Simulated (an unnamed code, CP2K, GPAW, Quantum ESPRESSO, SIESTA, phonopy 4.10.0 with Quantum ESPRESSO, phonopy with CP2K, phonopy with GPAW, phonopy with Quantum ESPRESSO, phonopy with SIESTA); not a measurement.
## HfPb (Pm-3m): zone-centre modes from displaced atoms

Is this structure of HfPb (Pm-3m) stable at the zone centre, and do the programs agree?

Calculated with Quantum ESPRESSO 7.5; DFT PBE, plane waves, GBRV ultrasoft pseudopotentials (first level).

The structure was built from a prototype and need not be the compound's stable phase.

## (1) The structure

Symmetry: Pm-3m, No. 221, cubic system. Conventional cell: a = 3.700 Å, b = 3.700 Å, c = 3.700 Å, α = 90.00°, β = 90.00°, γ = 90.00°. Nearest to Hf lie 8 Pb at 3.20 Å. Pb has 8 Hf at 3.20 Å nearest. Farther neighbours are not listed.

## (2) A first look

A cheap run with smearing and empty bands tells whether the crystal has a gap, which sets the smearing width and the k meshes later on.

This step: DFT PBE, scalar-relativistic, plane waves, PAW; PAW set soft_1 (unnamed code).

Contents of input.yaml:

```yaml
crystal:
  lattice:
    - [3.69956167, 0.0, 0.0]
    - [0.0, 3.69956167, 0.0]
    - [0.0, 0.0, 3.69956167]
  atoms:
    - { symbol: Hf, position: [0.0, 0.0, 0.0] }
    - { symbol: Pb, position: [0.5, 0.5, 0.5] }
kpoints:
  mp_grid: { grid: [6, 6, 6] }
hamiltonian:
  xc: pbe
  pseudopotentials: { kind: paw, paw: { folder: soft_1 } }
scf:
  occupations: { method: gaussian, width: 0.1 }
output:
  forces: true
  stress: true
  eigenvalues: true
```

Started as:

```sh
> dft run input.yaml --threads 4 --pin off --max-ram 9216MiB --backend cpu --events-out ev --progress --plain --runs-dir out
```

Numbers of over 12 decimals in the logs are rounded to 6 here.

What it wrote:

```text
Engine: dft, aarch64-unknown-linux-gnu
Pseudopotentials: kind: paw
Pseudopotential: Hf, paw, valence charge 26, recommended cutoff 420 eV (normal), soft_1/Hf.paw
Pseudopotential: Pb, paw, valence charge 14, recommended cutoff 420 eV (normal), soft_1/Pb.paw
Functional definition: PBE
  parameter kappa = 0.804
  parameter beta = 0.066725
  exchange = pbe_x(kappa = kappa, mu = beta*pi^2/3)
  correlation = pbe_c(beta = beta)
Crystal: 2 atoms, lattice volume = 50.635 Å³
Basis set: ecut = 420 eV, 1021 PW (Γ), exchange–correlation on 50×50×50 points (8 copies of the dense FFT grid, shifted against one another)
Bands: 24, of which v1, the nominal top of the filled ones, is band 20 counted from 1 (19 counted from 0)
Symmetry: 48 space group operations
Space group: Pm-3m (ITA 221), of the structure as read, at distance tolerance 3.7e-5 Å
k-points: 20 of 216
[...]
E_aug_tail   = 0.000098  (compensation charges beyond the density's cutoff)
  E_ewald      = -5951.130428
  E_smearing   = -0.011640  (= −TS)
  E_closure    = 0.000000  (closes the sum)
  Σ components = -27630.533820   (vs F -27630.533820, Δ=0.00e0)
--- Forces (eV/Å), atoms counted from 1 ---
  atom   1  Hf    -0.00000000    -0.00000000    -0.00000000
  atom   2  Pb     0.00000000    -0.00000000     0.00000000
  max |Σ_I F_I| component: 8.26e-29 eV/Å
--- Stress (GPa, compression-positive) ---
       -4.779720      -0.000000       0.000000
        0.000000      -4.779720       0.000000
        0.000000      -0.000000      -4.779720
  P = ⅓ Tr σ = -4.7797 GPa (-47.797 kbar)
--- Band table (eV; the first three rows and the last of 20) ---
  k-point 0: bands = [... 16 lower, 3.9352, 14.0503, 14.0503, 16.7298, 16.7298, 16.7298, 17.4979, 17.4979]
  k-point 1: bands = [... 16 lower, 4.2652, 13.0045, 14.1166, 15.7561, 15.7561, 15.7615, 17.4860, 18.7968]
  k-point 2: bands = [... 16 lower, 5.1570, 10.5754, 14.2600, 14.9137, 14.9137, 16.9736, 17.4621, 20.7018]
  k-point 19: bands = [... 16 lower, 8.3577, 11.5022, 11.5022, 11.5022, 17.8110, 17.8110, 17.8110, 18.7521]
[key lines of the parts left out:]
SCF converged after 9 iterations
Free energy (F): -27630.533820 eV
Fermi energy:    14.914905 eV
```

It took 1.1 s on 4 threads of Arm Neoverse N1, shared host; peak memory 0.33 GiB; 3.4 s of CPU time.

Worked out from the results:

* pressure: -4.780 GPa
* volume per atom: 25.32 Å³
* gap on the k-mesh: 0 eV

No gap opens on this mesh, so smearing is kept; the start stands at -4.8 GPa.

## (3) The level's own cell, Quantum ESPRESSO PBE

A level has its own equilibrium cell, which is sought here; levels that aren't relaxed below take the first one's cell. Plane waves with GBRV ultrasoft potentials: the basis doesn't move with the atoms and converges with the cutoff.

This step: DFT PBE, plane waves, GBRV ultrasoft pseudopotentials (Quantum ESPRESSO 7.5).

Contents of relax.py:

```python
import os
import numpy as np
from ase.io import read, write
from ase.calculators.espresso import Espresso, EspressoProfile
from ase.constraints import FixSymmetry
from ase.optimize import BFGS
from ase.filters import FrechetCellFilter

def calculator(label):
    return Espresso(profile=EspressoProfile(command='mpirun -n 4 pw.x -nk 4', pseudo_dir=os.path.abspath('pseudo')), directory=label,
                    pseudopotentials={'Hf': 'Hf.upf', 'Pb': 'Pb.upf'}, kpts=(12, 12, 12),
                    input_data=dict(ecutwfc=54.0, ecutrho=324.0, occupations='smearing', smearing='fd', degauss=0.00735, conv_thr=1e-10,
                                    mixing_beta=0.7, electron_maxstep=200, tprnfor=True, tstress=True, disk_io='none'))

atoms = read('POSCAR')
atoms.set_constraint(FixSymmetry(atoms, symprec=1e-3))
atoms.calc = calculator('relax')
opt = BFGS(FrechetCellFilter(atoms), trajectory='relax.traj')
if not opt.run(fmax=0.002, steps=80):
    raise RuntimeError('relaxation not converged')
print('cell', atoms.cell.cellpar().round(4), 'volume per atom', round(atoms.get_volume() / len(atoms), 4))
```

Contents of POSCAR:

```
Hf Pb
 1.0000000000000000
     3.6995616700000000    0.0000000000000000    0.0000000000000000
     0.0000000000000000    3.6995616700000000    0.0000000000000000
     0.0000000000000000    0.0000000000000000    3.6995616700000000
 Hf  Pb 
   1   1
Direct
  0.0000000000000000  0.0000000000000000  0.0000000000000000
  0.4999999999999999  0.4999999999999999  0.4999999999999999
```

Started as:

```sh
> python relax.py
```

What it wrote:

```text
[clock times left out]
Step          Energy          fmax
BFGS:    0    -4395.834576        0.693528
BFGS:    1    -4395.852701        0.529026
BFGS:    2    -4395.876562        0.044235
BFGS:    3    -4395.876728        0.002608
BFGS:    4    -4395.876729        0.000000
cell [ 3.6273  3.6273  3.6273 90.     90.     90.    ] volume per atom 23.8629
```

Step by step:

```tsv
step	energy less that of the first step (eV)	volume (Å³)
1	0.0000	50.64
2	-0.0181	49.89
3	-0.0420	47.56
4	-0.0422	47.74
5	-0.0422	47.73
```

```tsv
conventional cell, symmetrised	before	after	change
a (Å)	3.700	3.627	-2.0 %
b (Å)	3.700	3.627	-2.0 %
c (Å)	3.700	3.627	-2.0 %
volume (Å³/atom)	25.32	23.86	-5.7 %
```

Final coordinates:

```
CELL_PARAMETERS angstrom
3.62731 0.00000 0.00000
0.00000 3.62731 0.00000
0.00000 0.00000 3.62731
ATOMIC_POSITIONS crystal
Hf 0.00000 0.00000 0.00000
Pb 0.50000 0.50000 0.50000
```

Worked out from the results:

```
volume per atom : 23.86 Å³
```

The cutoff is raised for this step, since the stress converges more slowly than the forces and a low one would shrink the cell.

## (4) Forces on displaced atoms, Quantum ESPRESSO PBE (own cell)

At the zone centre all cells move alike, so single atoms of the unit cell are moved, by 0.01 Å along the few directions that symmetry leaves unlike.

Contents of forces.py:

```python
import os
import numpy as np
from ase.io import read, write
from ase.calculators.espresso import Espresso, EspressoProfile
from glob import glob

def calculator(label):
    return Espresso(profile=EspressoProfile(command='mpirun -n 4 pw.x -nk 4', pseudo_dir=os.path.abspath('pseudo')), directory=label,
                    pseudopotentials={'Hf': 'Hf.upf', 'Pb': 'Pb.upf'}, kpts=(12, 12, 12),
                    input_data=dict(ecutwfc=40.0, ecutrho=240.0, occupations='smearing', smearing='fd', degauss=0.00735, conv_thr=1e-10,
                                    mixing_beta=0.7, electron_maxstep=200, tprnfor=True, tstress=False, disk_io='none'))

forces = []
for name in sorted(glob('POSCAR-*')):
    atoms = read(name, format='vasp')
    atoms.calc = calculator(name.replace('POSCAR', 'disp'))
    forces.append(atoms.get_forces())
    print(name, 'energy', round(atoms.get_potential_energy(), 6), 'eV  largest force', round(float(abs(forces[-1]).max()), 5), 'eV/A', flush=True)
np.save('forces.npy', np.array(forces))
```

Contents of POSCAR:

```
Hf Pb
 1.0000000000000000
     3.6273068999999998    0.0000000000000000    0.0000000000000000
     0.0000000000000000    3.6273068999999998    0.0000000000000000
     0.0000000000000000    0.0000000000000000    3.6273068999999998
 Hf  Pb 
   1   1
Direct
  0.0000000000000000  0.0000000000000000  0.0000000000000000
  0.5000000000000000  0.5000000000000000  0.5000000000000000
```

Contents of displace.py:

```python
import phonopy
from phonopy.interface.calculator import read_crystal_structure, write_supercells_with_displacements

cell, info = read_crystal_structure('POSCAR', interface_mode='vasp')
ph = phonopy.Phonopy(cell, supercell_matrix=[1, 1, 1], primitive_matrix='P')
ph.generate_displacements(distance=0.01)
write_supercells_with_displacements('vasp', ph.supercell, ph.supercells_with_displacements)
ph.save('phonopy_disp.yaml')
print(len(ph.supercells_with_displacements), 'displaced supercells of', len(ph.supercell), 'atoms')
```

Started as:

```sh
> python displace.py
> python forces.py
```

What it wrote:

```text
POSCAR-001 energy -4395.853128 eV  largest force 0.0441 eV/A
POSCAR-002 energy -4395.853137 eV  largest force 0.04325 eV/A
```

The largest force component is 0.044 eV/Å. The forces are taken at 40 Ry, well under the cutoff of the relaxation, so they carry a larger basis error.

## (5) From forces to phonons, Quantum ESPRESSO PBE (own cell)

Forces over shifts give the constants, symmetry fills in the rest, and the drift of the forces is removed so that the acoustic modes vanish at Γ.

Contents of phonons.py:

```python
import numpy as np
import phonopy

ph = phonopy.load('phonopy_disp.yaml', produce_fc=False, is_nac=False)
f = np.load('forces.npy')
ph.forces = f - f.mean(axis=1, keepdims=True)
ph.produce_force_constants()
ph.symmetrize_force_constants()
ph.run_qpoints([[0, 0, 0]])
print('THz', np.round(ph.qpoints.frequencies[0], 3))
ph.set_irreps([0, 0, 0], degeneracy_tolerance=0.05)
ph.show_irreps()
```

Started as:

```sh
> python phonons.py
```

What it wrote:

```text
THz [0.    0.    0.    3.337 3.337 3.337]

-------------------------------
  Irreducible representations
-------------------------------
q-point: [0. 0. 0.]
Point group: m-3m
Point group at q-point: m-3m

Original rotation matrices:

     1         2         3         4         5         6
 --------  --------  --------  --------  --------  --------
  1  0  0  -1  0  0   0 -1  0   0  1  0  -1  0  0   1  0  0
  0  1  0   0 -1  0   1  0  0  -1  0  0   0 -1  0   0  1  0
  0  0  1   0  0 -1   0  0  1   0  0 -1   0  0  1   0  0 -1

     7         8         9        10        11        12
 --------  --------  --------  --------  --------  --------
  0  1  0   0 -1  0   1  0  0  -1  0  0   0 -1  0   0  1  0
 -1  0  0   1  0  0   0 -1  0   0  1  0  -1  0  0   1  0  0
  0  0  1   0  0 -1   0  0 -1   0  0  1   0  0 -1   0  0  1

    13        14        15        16        17        18
 --------  --------  --------  --------  --------  --------
 -1  0  0   1  0  0   0  1  0   0 -1  0   0  0  1   0  0 -1
  0  1  0   0 -1  0   1  0  0  -1  0  0   1  0  0  -1  0  0
  0  0 -1   0  0  1   0  0 -1   0  0  1   0  1  0   0 -1  0

    19        20        21        22        23        24
 --------  --------  --------  --------  --------  --------
  0  0  1   0  0 -1   0  0  1   0  0 -1   0  0  1   0  0 -1
  0 -1  0   0  1  0  -1  0  0   1  0  0   0  1  0   0 -1  0
  1  0  0  -1  0  0   0 -1  0   0  1  0  -1  0  0   1  0  0

    25        26        27        28        29        30
 --------  --------  --------  --------  --------  --------
  0  0 -1   0  0  1   0  0 -1   0  0  1   0  0 -1   0  0  1
  1  0  0  -1  0  0   0 -1  0   0  1  0  -1  0  0   1  0  0
  0 -1  0   0  1  0  -1  0  0   1  0  0   0  1  0   0 -1  0

    31        32        33        34        35        36
 --------  --------  --------  --------  --------  --------
  0  0 -1   0  0  1   0  1  0   0 -1  0   1  0  0  -1  0  0
[...]
37        38        39        40        41        42
 --------  --------  --------  --------  --------  --------
[...]
43        44        45        46        47        48
 --------  --------  --------  --------  --------  --------
[...]
Transformation matrix:

 1.000  0.000  0.000
 0.000  1.000  0.000
 0.000  0.000  1.000

Rotation matrices after transformation matrix:

     E         i        C4        S4       C4^2       sgh
 --------  --------  --------  --------  --------  --------
[...]
C4        S4       C4^2       sgh       C2        sgd
 --------  --------  --------  --------  --------  --------
[...]
C4^2       sgh       C2        sgd       C3        S6
 --------  --------  --------  --------  --------  --------
[...]
C2        sgd       C3        S6        C4        S4
 --------  --------  --------  --------  --------  --------
[...]
C3        S6        C2        sgd       C3        S6
 --------  --------  --------  --------  --------  --------
[...]
C4        S4        C3        S6        C4        S4
 --------  --------  --------  --------  --------  --------
[...]
0  1  0   0 -1  0   0  0  1   0  0 -1   0  0  1   0  0 -1
  1  0  0  -1  0  0   1  0  0  -1  0  0   0 -1  0   0  1  0

    C3        S6        C2        sgd       C3        S6
 --------  --------  --------  --------  --------  --------
  0 -1  0   0  1  0  -1  0  0   1  0  0   0 -1  0   0  1  0
  0  0  1   0  0 -1   0  0  1   0  0 -1   0  0 -1   0  0  1
 -1  0  0   1  0  0   0  1  0   0 -1  0   1  0  0  -1  0  0

    C2        sgd       C3        S6        C4        S4
 --------  --------  --------  --------  --------  --------
 -1  0  0   1  0  0   0  1  0   0 -1  0   1  0  0  -1  0  0
  0  0 -1   0  0  1   0  0 -1   0  0  1   0  0 -1   0  0  1
  0 -1  0   0  1  0  -1  0  0   1  0  0   0  1  0   0 -1  0

Character table:

  1 (   0.000): T1u
    ( 3,   0.0) ( 3, 180.0) ( 1,   0.0) ( 1, 180.0) ( 1, 180.0) ( 1,   0.0)
    ( 1,   0.0) ( 1, 180.0) ( 1, 180.0) ( 1,   0.0) ( 1, 180.0) ( 1,   0.0)
    ( 1, 180.0) ( 1,   0.0) ( 1, 180.0) ( 1,   0.0) ( 0,   0.0) ( 0,   0.0)
    ( 1, 180.0) ( 1,   0.0) ( 0,   0.0) ( 0,   0.0) ( 1,   0.0) ( 1, 180.0)
    ( 0,   0.0) ( 0,   0.0) ( 1, 180.0) ( 1,   0.0) ( 0,   0.0) ( 0,   0.0)
    ( 1,   0.0) ( 1, 180.0) ( 0,   0.0) ( 0,   0.0) ( 1,   0.0) ( 1, 180.0)
    ( 0,   0.0) ( 0,   0.0) ( 1, 180.0) ( 1,   0.0) ( 0,   0.0) ( 0,   0.0)
    ( 1, 180.0) ( 1,   0.0) ( 0,   0.0) ( 0,   0.0) ( 1,   0.0) ( 1, 180.0)

  4 (   3.337): T1u
    ( 3,   0.0) ( 3, 180.0) ( 1,   0.0) ( 1, 180.0) ( 1, 180.0) ( 1,   0.0)
    ( 1,   0.0) ( 1, 180.0) ( 1, 180.0) ( 1,   0.0) ( 1, 180.0) ( 1,   0.0)
    ( 1, 180.0) ( 1,   0.0) ( 1, 180.0) ( 1,   0.0) ( 0,   0.0) ( 0,   0.0)
    ( 1, 180.0) ( 1,   0.0) ( 0,   0.0) ( 0,   0.0) ( 1,   0.0) ( 1, 180.0)
    ( 0,   0.0) ( 0,   0.0) ( 1, 180.0) ( 1,   0.0) ( 0,   0.0) ( 0,   0.0)
    ( 1,   0.0) ( 1, 180.0) ( 0,   0.0) ( 0,   0.0) ( 1,   0.0) ( 1, 180.0)
    ( 0,   0.0) ( 0,   0.0) ( 1, 180.0) ( 1,   0.0) ( 0,   0.0) ( 0,   0.0)
    ( 1, 180.0) ( 1,   0.0) ( 0,   0.0) ( 0,   0.0) ( 1,   0.0) ( 1, 180.0)
```

Numbers from this step:

```yaml
highest_optical_zone_centre_mode_no_lo_to_term: 111.3 cm⁻¹
lowest_optical_zone_centre_mode: 111.3 cm⁻¹
```

No LO-TO term; unit eigenvectors of the mass-weighted matrix. Modes at Γ, with each element's share of the kinetic energy:

```tsv
mode	frequency (cm⁻¹)	symmetry	Hf %	Pb %
1	0.0	T1u	46	54
2	0.0	T1u	46	54
3	0.0	T1u	46	54
4	111.3	T1u	54	46
5	111.3	T1u	54	46
6	111.3	T1u	54	46
```

Displacements in mode 4 (111.3 cm⁻¹), the largest set to 1:
```
Hf1  0.00  1.00  0.00
Pb2  0.00 -0.86  0.00
```

The lowest optical mode at Γ lies at 111 cm⁻¹.

## (6) The level's own cell, CP2K PBE DZVP-MOLOPT-SR-GTH

A level has its own equilibrium cell, which is sought here; levels that aren't relaxed below take the first one's cell. Gaussian orbitals (DZVP-MOLOPT-SR-GTH) carry the states and a plane-wave grid the density; both limit the forces.

This step: DFT PBE, Gaussian and plane waves, DZVP-MOLOPT-SR-GTH basis, GTH pseudopotentials (CP2K 2026.2).

Contents of relax.py:

```python
import os
import numpy as np
from ase.io import read, write
from ase.units import Rydberg
from ase.calculators.cp2k import CP2K
from ase.constraints import FixSymmetry
from ase.optimize import BFGS
from ase.filters import FrechetCellFilter

INP = '''&FORCE_EVAL
 &DFT
  &XC
   &XC_FUNCTIONAL PBE
   &END
  &END
  &MGRID
   REL_CUTOFF 60
  &END
  &QS
   EPS_DEFAULT 1E-12
  &END
  &KPOINTS
   SCHEME MONKHORST-PACK 12 12 12
   GAMMA_CENTERED T
  &END
  &SCF
   EPS_SCF 2E-8
   SCF_GUESS ATOMIC
   ADDED_MOS 8
   &DIAGONALIZATION
   &END
   &MIXING
    METHOD BROYDEN_MIXING
    ALPHA 0.2
    NBUFFER 10
   &END
   &SMEAR
    METHOD FERMI_DIRAC
    ELECTRONIC_TEMPERATURE 1160
   &END
  &END
 &END
&END'''

def calculator(label):
    return CP2K(command='mpirun -n 4 cp2k.psmp -s', label=label, xc=None, basis_set='DZVP-MOLOPT-SR-GTH', basis_set_file='BASIS_MOLOPT',
                potential_file='GTH_POTENTIALS', pseudo_potential='GTH-PBE', cutoff=800 * Rydberg, max_scf=200,
                stress_tensor=True, print_level='MEDIUM', inp=INP)

atoms = read('POSCAR')
atoms.set_constraint(FixSymmetry(atoms, symprec=1e-3))
atoms.calc = calculator('relax')
opt = BFGS(FrechetCellFilter(atoms), trajectory='relax.traj')
if not opt.run(fmax=0.002, steps=80):
    raise RuntimeError('relaxation not converged')
print('cell', atoms.cell.cellpar().round(4), 'volume per atom', round(atoms.get_volume() / len(atoms), 4))
```

POSCAR is that of step 4.

Started as:

```sh
> python relax.py
```

What it wrote:

```text
[clock times left out]
Step          Energy          fmax
BFGS:    0    -1436.800294        0.220051
BFGS:    1    -1436.802078        0.158411
BFGS:    2    -1436.804027        0.003200
BFGS:    3    -1436.804028        0.000048
cell [ 3.648  3.648  3.648 90.    90.    90.   ] volume per atom 24.274
```

Hardware: 4 MPI ranks.

The steps of the relaxation:

```tsv
step	energy less that of the first step (eV)	volume (Å³)
1	0.0000	47.73
2	-0.0018	47.95
3	-0.0037	48.54
4	-0.0037	48.55
```

```tsv
conventional cell, symmetrised	before	after	change
a (Å)	3.627	3.648	+0.6 %
b (Å)	3.627	3.648	+0.6 %
c (Å)	3.627	3.648	+0.6 %
volume (Å³/atom)	23.86	24.27	+1.7 %
```

The relaxed structure:

```xyz
2
Lattice="3.6480 0.0000 0.0000 0.0000 3.6480 0.0000 0.0000 0.0000 3.6480" Properties=species:S:1:pos:R:3 pbc="T T T"
Hf    0.0000    0.0000    0.0000
Pb    1.8240    1.8240    1.8240
```

Worked out from the results:

```
volume per atom : 24.27 Å³
```

Its volume is 1.7 % above that of the first level.

## (7) Displaced cells, CP2K PBE DZVP-MOLOPT-SR-GTH (own cell)

Contents of forces.py:

```python
import os
import numpy as np
from ase.io import read, write
from ase.units import Rydberg
from ase.calculators.cp2k import CP2K
from glob import glob

INP = '''&FORCE_EVAL
 &DFT
  &XC
   &XC_FUNCTIONAL PBE
   &END
  &END
  &MGRID
   REL_CUTOFF 60
  &END
  &QS
   EPS_DEFAULT 1E-12
  &END
  &KPOINTS
   SCHEME MONKHORST-PACK 12 12 12
   GAMMA_CENTERED T
  &END
  &SCF
   EPS_SCF 2E-8
   SCF_GUESS ATOMIC
   ADDED_MOS 8
   &DIAGONALIZATION
   &END
   &MIXING
    METHOD BROYDEN_MIXING
    ALPHA 0.2
    NBUFFER 10
   &END
   &SMEAR
    METHOD FERMI_DIRAC
    ELECTRONIC_TEMPERATURE 1160
   &END
  &END
 &END
&END'''

def calculator(label):
    return CP2K(command='mpirun -n 4 cp2k.psmp -s', label=label, xc=None, basis_set='DZVP-MOLOPT-SR-GTH', basis_set_file='BASIS_MOLOPT',
                potential_file='GTH_POTENTIALS', pseudo_potential='GTH-PBE', cutoff=800 * Rydberg, max_scf=200,
                stress_tensor=False, print_level='MEDIUM', inp=INP)

forces = []
for name in sorted(glob('POSCAR-*')):
    atoms = read(name, format='vasp')
    atoms.calc = calculator(name.replace('POSCAR', 'disp'))
    forces.append(atoms.get_forces())
    print(name, 'energy', round(atoms.get_potential_energy(), 6), 'eV  largest force', round(float(abs(forces[-1]).max()), 5), 'eV/A', flush=True)
    atoms.calc.close()
np.save('forces.npy', np.array(forces))
```

Contents of POSCAR:

```
Hf Pb
 1.0000000000000000
     3.6480215000000018    0.0000000000000000    0.0000000000000000
     0.0000000000000000    3.6480215000000018    0.0000000000000000
     0.0000000000000000    0.0000000000000000    3.6480215000000018
 Hf  Pb 
   1   1
Direct
  0.0000000000000000  0.0000000000000000  0.0000000000000000
  0.5000000000000000  0.5000000000000000  0.5000000000000000
```

displace.py is that of step 4.

Started as:

```sh
> python displace.py
> python forces.py
```

What it wrote:

```text
POSCAR-001 energy -1436.803873 eV  largest force 0.03512 eV/A
POSCAR-002 energy -1436.803853 eV  largest force 0.03513 eV/A
```

Worked out from the results:

| Quantity | Value |
| --- | --- |
| net force left over, by displaced cell | 0.00259, 1.00e-5 eV/Å |

The largest force component is 0.035 eV/Å.

(Continued in part 2 of 2.)

[Host names and launcher messages were left out of these logs when they were recorded.]

[Logs are printed without paths, hosts, clocks, repeated set-up lines and the standing remarks that a program may print on its own settings, such as how far it seeks lower states.]

[Hosts, paths, dates, database ids (printed as entryN), source tags and the programs' standing remarks are cut or masked in the printed files.]
